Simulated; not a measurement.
# Minibands of NaF/NaH superlattices, part 4 of 4

Aim: gap, minibands and decay constants of NaF/NaH superlattices of several periods. The crystals are NaF rock salt(001) and NaH rock salt(001), on a common net of side 3.323 Å (+0.0 % and -2.9 % against typed lattice constants near PBE's). Layer spacings come from each crystal relaxed along the normal on that net, and the joins take the mean spacing. The stacks are then relaxed. The first steps treat the bulk crystals alone. r2SCAN has lattice constants of its own, so the true strain differs.

r2SCAN DFT, plane waves, PAW files (the session's first sound run).

So far, gap on path (eV): step 3 (the bulk crystal and its band edges, strain -0.0001, crystal NaF rock salt(001)) 7.07; step 5 (band edges, strain -0.029, crystal NaH rock salt(001)) 4.43; step 7 (band edges of the superlattice, atomic layers of each crystal 4×4, k-mesh 8×8×2) 4.18; step 10 (band edges of the superlattice, atomic layers of each crystal 1×1, k-mesh 8×8×6) 4.23.

### 11. Minibands and complex bands along the stacking, atomic layers of each crystal 1×1, k-mesh 8×8×6

This step: r2SCAN DFT, plane waves, PAW files; complex bands by layer matching along the plane's normal.

The whole cell is now the period, so open channels are minibands and Im kz is the decay through the stack.

Input file input.yaml:

```yaml
crystal:
  lattice:
    - [3.323, 0.0, 0.0]
    - [0.0, 3.323, 0.0]
    - [0.0, 0.0, 4.6980287784]
  atoms:
    - { symbol: F, position: [0.0, 0.0, 0.0] }
    - { symbol: Na, position: [0.5, 0.5, 0.0] }
    - { symbol: H, position: [0.5, 0.5, 0.5] }
    - { symbol: Na, position: [0.0, 0.0, 0.5] }
kpoints:
  mp_grid: { grid: [8, 8, 6] }
scf:
  occupations: { method: fixed }
  max_iter: 120
hamiltonian:
  xc: r2scan
output:
  eigenvalues: true
  transmission:
    leads: [[0, 0]]
    kpoints: [[0.0, 0.0], [-0.5, -0.5]]
    e_range: [-1.5, 5.73]
    de: 0.1
```

On the command line:

```
$ dft run input.yaml --threads 4 --pin off --max-ram 10240MiB --backend cpu --events-out ev --progress --plain --runs-dir out
```

Numbers of over 12 decimals in the logs are rounded to 6 here.

What it wrote:

```text
[...]
Crystal: 4 atoms, lattice volume = 51.877 Å³
Basis set: ecut = 500 eV, 1297 PW (Γ), exchange–correlation on 100×100×144 points (64 copies of the dense FFT grid, shifted against one another)
Bands: 17, of which v1, the nominal top of the filled ones, is band 13 counted from 1 (12 counted from 0)
Symmetry: 16 space group operations
[...]
k-points: 60 of 384
[...]
SCF iter   1: F=—  HF=-3806.440646 eV  |F-HF|=—  |Δ(HF+E_count)|=         —  Δρ=8.84e-3  dr2=2.27e-2  dr2_τ=2.61e-2  ethr=1.77e-3  ⟨swp⟩=4.0  Hψ=4147  notcnv=0  defer=97
[...]
SCF iter   6: F=-3806.471085 eV  HF=-3806.471085 eV  |F-HF|=2.36e-8  |Δ(HF+E_count)|=   1.08e-6  Δρ=9.07e-6  dr2=1.16e-8  dr2_τ=5.38e-9  ethr=3.85e-10  ⟨swp⟩=4.6  Hψ=3553  notcnv=0
SCF 1 converged in 6 iterations: F = -3806.471085 eV  dr2 = 1.16e-8
[...]
transmission: 7 of 14 steps passed
transmission: 14 of 14 steps passed
SCF converged after 6 iterations
Free energy (F): -3806.471085 eV
[...]
Internal energy: -3806.471085 eV  (E = F + TS)
E sigma→0 (E₀):  -3806.471085 eV
Fermi energy:    2.059400 eV
[...]
--- Band table (eV; the first three rows and the last of 60) ---
  k-point 0: bands = [... 9 lower, -1.6808, -1.2019, -1.2019, -0.4316, 9.4630, 9.6308, 13.0518, 15.5513]
  k-point 1: bands = [... 9 lower, -1.8657, -1.2027, -1.2027, -0.1564, 7.9423, 11.2996, 13.2414, 15.5176]
  k-point 2: bands = [... 9 lower, -2.1288, -1.2040, -1.2040, 0.3150, 6.7520, 12.8157, 13.8067, 15.3498]
  k-point 59: bands = [... 9 lower, -1.8243, -1.8243, -1.5325, 2.0594, 8.8731, 8.8731, 11.6857, 12.8689]
--- Transmission ---
  basis      : 113 plane waves across, 7 finite elements along
  points     : 2, as listed
[...]
crystal 0  : F1Na2H1, at the sites [0, 0], period 4.6980 Å: whole cells are its period
[...]
channels       : 0.000000e0 a spin
[...]
slowest decay  : 0.4000 /Å at (0.0000, 0.0000)
```

Wall time 3.9 s (4 threads of Arm Neoverse V2, shared host); peak memory 0.54 GiB.

This step gave:

```
decay constant at the filling level, zone centre          : 0.4000 Å⁻¹
decay constant at the filling level, slowest listed point : 0.4 Å⁻¹
```

Lower lead, k parallel (0, 0); values up to 1.5 1/Å, a degenerate pair printed once or twice; energies at which all values exceed this have no row. Im kz of the slowest decaying states against energy, zero at the highest filled level on the SCF mesh:

```
energy (eV)  decay 1 (Å⁻¹)  decay 2 (Å⁻¹)  decay 3 (Å⁻¹)
      -1.50         0.0576           1.14              -
      -1.30          0.198           1.14              -
      -1.00          0.288           1.14              -
      -0.80          0.327           1.14              -
      -0.50          0.368           1.13              -
      -0.30          0.388           1.13              -
       0.00          0.410           1.13              -
       0.20          0.420           1.13              -
       0.50          0.430           1.13              -
       0.70          0.433           1.13              -
       1.00          0.434           1.13              -
       1.20          0.432           1.12              -
       1.50          0.425           1.12              -
       1.70          0.419           1.12              -
       2.00          0.405           1.12              -
       2.20          0.394           1.11              -
       2.50          0.373           1.11           1.48
       2.70          0.357           1.11           1.47
       3.00          0.327           1.10           1.44
       3.20          0.304           1.10           1.42
       3.50          0.261           1.09           1.39
       3.70          0.225           1.09           1.38
       4.00          0.151           1.08           1.35
       4.20         0.0539           1.08           1.33
       4.50           1.07           1.30              -
       4.70           1.07           1.28              -
       5.00           1.06           1.25           1.50
       5.20           1.05           1.23           1.48
       5.50           1.04           1.19           1.46
       5.70           1.04           1.17           1.44
```

Lower lead, k parallel (-0.5, -0.5); values up to 1.5 1/Å, a degenerate pair printed once or twice; energies at which all values exceed this have no row. Table of Im kz of the slowest decaying states by energy, zero at the highest filled level on the SCF mesh:

```
energy (eV)  decay 1 (Å⁻¹)  decay 2 (Å⁻¹)  decay 3 (Å⁻¹)
      -1.50          0.792          0.815           1.23
      -1.30          0.750          0.830           1.23
      -1.00          0.675          0.849           1.22
      -0.80          0.612          0.860           1.22
      -0.50          0.477          0.874           1.21
      -0.30          0.314          0.881           1.20
       0.00         0.0107          0.891           1.19
       0.20          0.371          0.897           1.18
       0.50          0.509          0.903           1.16
       0.70          0.561          0.907           1.15
       1.00          0.613          0.911           1.13
       1.20          0.637          0.913           1.12
       1.50          0.665          0.915           1.10
       1.70          0.678          0.916           1.09
       2.00          0.693          0.916           1.07
       2.20          0.700          0.916           1.05
       2.50          0.708          0.914           1.03
       2.70          0.711          0.913           1.01
       3.00          0.713          0.910          0.988
       3.20          0.712          0.907          0.970
       3.50          0.710          0.902          0.942
       3.70          0.708          0.898          0.922
       4.00          0.702          0.890          0.892
       4.20          0.697          0.867          0.887
       4.50          0.688          0.831          0.879
       4.70          0.681          0.805          0.873
       5.00          0.670          0.763          0.864
       5.20          0.661          0.731          0.857
       5.50          0.646          0.679          0.845
       5.70          0.635          0.639          0.837
```

At the listed wavevectors the last open channel is at -0.10 eV and the next at +4.30 eV on the grid. At +2.10 eV, the grid energy nearest the filling level (the middle of the gap on the SCF mesh), the slowest state at the listed wavevectors decays with κ = 0.4 Å⁻¹, its amplitude falling by e over 2.5 Å.

### 12. Relaxing the interfaces, stack NaF 2 / NaH 4, atomic layers of each crystal 2×4

This step: r2SCAN DFT, plane waves, PAW files.

System of this step: NaF (2) / NaH (4). The cell holds 12 atoms: 2 F, 6 Na and 4 H. Cell: a = 3.323 Å, b = 3.323 Å, c = 14.237 Å, α = 90.0°, β = 90.0°, γ = 90.0°. Regions: 0: NaF, 4 atoms (2 F and 2 Na); 1: NaH, 8 atoms (4 H and 4 Na). The structure's axis is c.

The stack is relaxed at a fixed cell, since the spacings at the joins were only estimated. The total length stays as laid.

Input file input.yaml:

```yaml
crystal:
  lattice:
    - [3.323, 0.0, 0.0]
    - [0.0, 3.323, 0.0]
    - [0.0, 0.0, 14.236570218]
  atoms:
    - { symbol: F, position: [0.0, 0.0, 0.0] }
    - { symbol: Na, position: [0.5, 0.5, 0.0] }
    - { symbol: F, position: [0.5, 0.5, 0.1599944659] }
    - { symbol: Na, position: [0.0, 0.0, 0.1599944659] }
    - { symbol: H, position: [0.0, 0.0, 0.3249930823] }
    - { symbol: Na, position: [0.5, 0.5, 0.3249930823] }
    - { symbol: H, position: [0.5, 0.5, 0.4949958494] }
    - { symbol: Na, position: [0.0, 0.0, 0.4949958494] }
    - { symbol: H, position: [0.0, 0.0, 0.6649986165] }
    - { symbol: Na, position: [0.5, 0.5, 0.6649986165] }
    - { symbol: H, position: [0.5, 0.5, 0.8350013835] }
    - { symbol: Na, position: [0.0, 0.0, 0.8350013835] }
kpoints:
  mp_grid: { grid: [8, 8, 2] }
scf:
  occupations: { method: fixed }
  max_iter: 120
hamiltonian:
  xc: r2scan
output:
  eigenvalues: false
  forces: true
relax:
  f_tol: 0.02
  max_steps: 40
```

What it wrote:

```text
[...]
Crystal: 12 atoms, lattice volume = 157.205 Å³
Basis set: ecut = 500 eV, 3979 PW (Γ), exchange–correlation on 100×100×432 points (64 copies of the dense FFT grid, shifted against one another)
Bands: 48, of which v1, the nominal top of the filled ones, is band 36 counted from 1 (35 counted from 0)
Symmetry: 16 space group operations
[...]
k-points: 30 of 128
[...]
- { symbol: F, position: [0.5, 0.5, 0.160443] }
    - { symbol: Na, position: [0, 0, 0.159788] }
    - { symbol: H, position: [0, 0, 0.325138] }
    - { symbol: Na, position: [0.5, 0.5, 0.323901] }
    - { symbol: H, position: [0.5, 0.5, 0.494640] }
    - { symbol: Na, position: [0, 0, 0.494764] }
    - { symbol: H, position: [0, 0, 0.665354] }
    - { symbol: Na, position: [0.5, 0.5, 0.665231] }
    - { symbol: H, position: [0.5, 0.5, 0.834856] }
    - { symbol: Na, position: [0, 0, 0.836094] }
[...]
[key lines of the parts left out:]
SCF converged after 2 iterations
Free energy (F): -10623.235691 eV
Fermi energy:    1.637315 eV
```

Elapsed: 16 s, on 4 threads; peak memory 0.86 GiB; 62 s of CPU time.

Step by step:

```csv
step,energy less that of the first step (eV),largest force component (eV/Å)
1,0.0000,0.0731
2,0.0018,0.0902
3,-0.0014,0.0234
4,-0.0018,0.0023
```

Relaxation step 2 was tried and not accepted.

Forces are held to the 16 operations that the run works with; a distortion that breaks them can't arise in this run.

The atoms that moved most (Å):

```
atom     dx     dy      dz  length
Na12  0.000  0.000   0.016   0.016
 Na6  0.000  0.000  -0.016   0.016
  F1  0.000  0.000  -0.006   0.006
  F3  0.000  0.000   0.006   0.006
  H7  0.000  0.000  -0.005   0.005
  H9  0.000  0.000   0.005   0.005
```

The largest force component on a free atom ends at 0.0023 eV/Å.

### 13. Band edges of the superlattice, atomic layers of each crystal 2×4, k-mesh 8×8×2

Another period, with its own band edges.

Input file input.yaml:

```yaml
crystal:
  lattice:
    - [3.323, 0.0, 0.0]
    - [0.0, 3.323, 0.0]
    - [0.0, 0.0, 14.236570218]
  atoms:
    - { symbol: F, position: [0.0, 0.0, -0.0004489027] }
    - { symbol: Na, position: [0.5, 0.5, 0.0002063333] }
    - { symbol: F, position: [0.5, 0.5, 0.1604433686] }
    - { symbol: Na, position: [0.0, 0.0, 0.1597881325] }
    - { symbol: H, position: [0.0, 0.0, 0.3251381796] }
    - { symbol: Na, position: [0.5, 0.5, 0.3239008143] }
    - { symbol: H, position: [0.5, 0.5, 0.4946402663] }
    - { symbol: Na, position: [0.0, 0.0, 0.4947638746] }
    - { symbol: H, position: [0.0, 0.0, 0.6653541995] }
    - { symbol: Na, position: [0.5, 0.5, 0.6652305913] }
    - { symbol: H, position: [0.5, 0.5, 0.8348562862] }
    - { symbol: Na, position: [0.0, 0.0, 0.8360936516] }
kpoints:
  mp_grid: { grid: [8, 8, 2] }
  band_path: { path: [VBM, CBM], npoints: 24 }
scf:
  occupations: { method: fixed }
  max_iter: 120
hamiltonian:
  xc: r2scan
output:
  eigenvalues: true
  write_potential: true
  write_density: true
  volumetric_format: npy
```

What it wrote:

```text
[...]
Crystal: 12 atoms, lattice volume = 157.205 Å³
Basis set: ecut = 500 eV, 3979 PW (Γ), exchange–correlation on 100×100×432 points (64 copies of the dense FFT grid, shifted against one another)
Bands: 48, of which v1, the nominal top of the filled ones, is band 36 counted from 1 (35 counted from 0)
Symmetry: 16 space group operations
[...]
k-points: 30 of 128
[...]
--- Band table (eV; the first three rows and the last of 30) ---
  k-point 0: bands = [... 32 lower, -1.6258, -0.9278, -0.1213, 0.9352, 6.0562, 7.7697, 7.8690, 10.9640, ... 8 higher]
  k-point 1: bands = [... 32 lower, -1.6258, -1.0784, 0.0025, 0.8783, 6.2950, 6.8955, 9.2561, 9.4097, ... 8 higher]
  k-point 2: bands = [... 32 lower, -1.5539, -0.7952, 0.0374, 1.0213, 6.3377, 7.8541, 7.9334, 10.5784, ... 8 higher]
  k-point 29: bands = [... 32 lower, 1.5418, 1.5418, 1.6362, 1.6362, 7.3167, 7.3167, 8.0052, 8.0052, ... 8 higher]
[key lines of the parts left out:]
SCF converged after 7 iterations
Free energy (F): -10623.235691 eV
Fermi energy:    1.637316 eV
```

Elapsed: 19 s, on 4 threads; peak memory 0.84 GiB.

Electronic bands along the path, in eV, zero at the Fermi level (highest filled level under fixed occupations); v1 is the highest filled band, c1 the lowest empty one:

| point | v4 | v3 | v2 | v1 | c1 | c2 | c3 | c4 |
| --- | --- | --- | --- | --- | --- | --- | --- | --- |
| VBM | -0.10 | -0.10 | 0.00 | 0.00 | 5.68 | 5.68 | 6.38 | 6.38 |
| halfway | -2.05 | -1.48 | -0.80 | -0.21 | 6.39 | 6.53 | 6.64 | 7.18 |
| CBM | -3.26 | -2.57 | -1.76 | -0.70 | 4.42 | 6.13 | 6.23 | 9.33 |

The searched edges give 4.42 eV, as on the mesh.

For the gap on path, step 7 gave 4.18 eV; this run, with 12 atoms and atomic layers of each crystal 2×4, gives 4.42 eV.

### 14. Minibands and complex bands along the stacking, atomic layers of each crystal 2×4

This step: r2SCAN DFT, plane waves, PAW files; complex bands by layer matching along the plane's normal.

The whole cell is now the period, so open channels are minibands and Im kz is the decay through the stack.

Changes to input.yaml since step 13:

```diff
@@ -20,3 +20,2 @@
   mp_grid: { grid: [8, 8, 2] }
-  band_path: { path: [VBM, CBM], npoints: 24 }
 scf:
@@ -28,4 +27,6 @@
   eigenvalues: true
-  write_potential: true
-  write_density: true
-  volumetric_format: npy
+  transmission:
+    leads: [[0, 0]]
+    kpoints: [[0.0, 0.0], [-0.5, -0.5]]
+    e_range: [-1.5, 5.92]
+    de: 0.11
```

What it wrote:

```text
[...]
Crystal: 12 atoms, lattice volume = 157.205 Å³
Basis set: ecut = 500 eV, 3979 PW (Γ), exchange–correlation on 100×100×432 points (64 copies of the dense FFT grid, shifted against one another)
Bands: 48, of which v1, the nominal top of the filled ones, is band 36 counted from 1 (35 counted from 0)
Symmetry: 16 space group operations
[...]
k-points: 30 of 128
[...]
k-point 29: bands = [... 32 lower, 1.5418, 1.5418, 1.6362, 1.6362, 7.3167, 7.3167, 8.0052, 8.0052, ... 8 higher]
--- Transmission ---
  basis      : 113 plane waves across, 20 finite elements along
  points     : 2, as listed
[...]
crystal 0  : H4Na6F2, at the sites [0, 0], period 14.2366 Å: whole cells are its period
[...]
channels       : 0.000000e0 a spin
[...]
slowest decay  : 0.3843 /Å at (0.0000, 0.0000)
[key lines of the parts left out:]
SCF converged after 7 iterations
Free energy (F): -10623.235691 eV
Fermi energy:    1.637316 eV
```

The job ended after 10 s (4 threads; peak memory 0.89 GiB).

At the listed wavevectors the last open channel is at -0.73 eV and the next at +4.44 eV on the grid, wider than the gap, since narrow bands can fall between grid energies. At +2.24 eV, the grid energy nearest the filling level (the middle of the gap on the SCF mesh), the slowest state at the listed wavevectors decays with κ = 0.384 Å⁻¹, its amplitude falling by e over 2.6 Å.

### 15. What came out

* gap, 4+4 layers: 4.18 eV
* gap, 1+1 layers: 4.23 eV
* gap, 2+4 layers: 4.42 eV
* least decay at +2.10 eV, listed points, 4+4 layers: 0.408 Å⁻¹
* least decay at +2.10 eV, listed points, 1+1 layers: 0.4 Å⁻¹
* least decay at +2.24 eV, listed points, 2+4 layers: 0.384 Å⁻¹

The gap is smallest for 4+4 layers and largest for 2+4, a spread of 0.24 eV (4.18 to 4.42 eV). Only the first crystal's layer differs between these two. Thickening the first crystal alone, from 2 to 4 planes, takes the gap from 4.42 to 4.18 eV. r2SCAN still narrows gaps, if less than LDA and GGA do.

[Logs are printed without paths, hosts, clocks, repeated set-up lines and the standing remarks that a program may print on its own settings, such as how far it seeks lower states.]

[Hosts, paths, dates, database ids (printed as entryN), source tags and the programs' standing remarks are cut or masked in the printed files.]
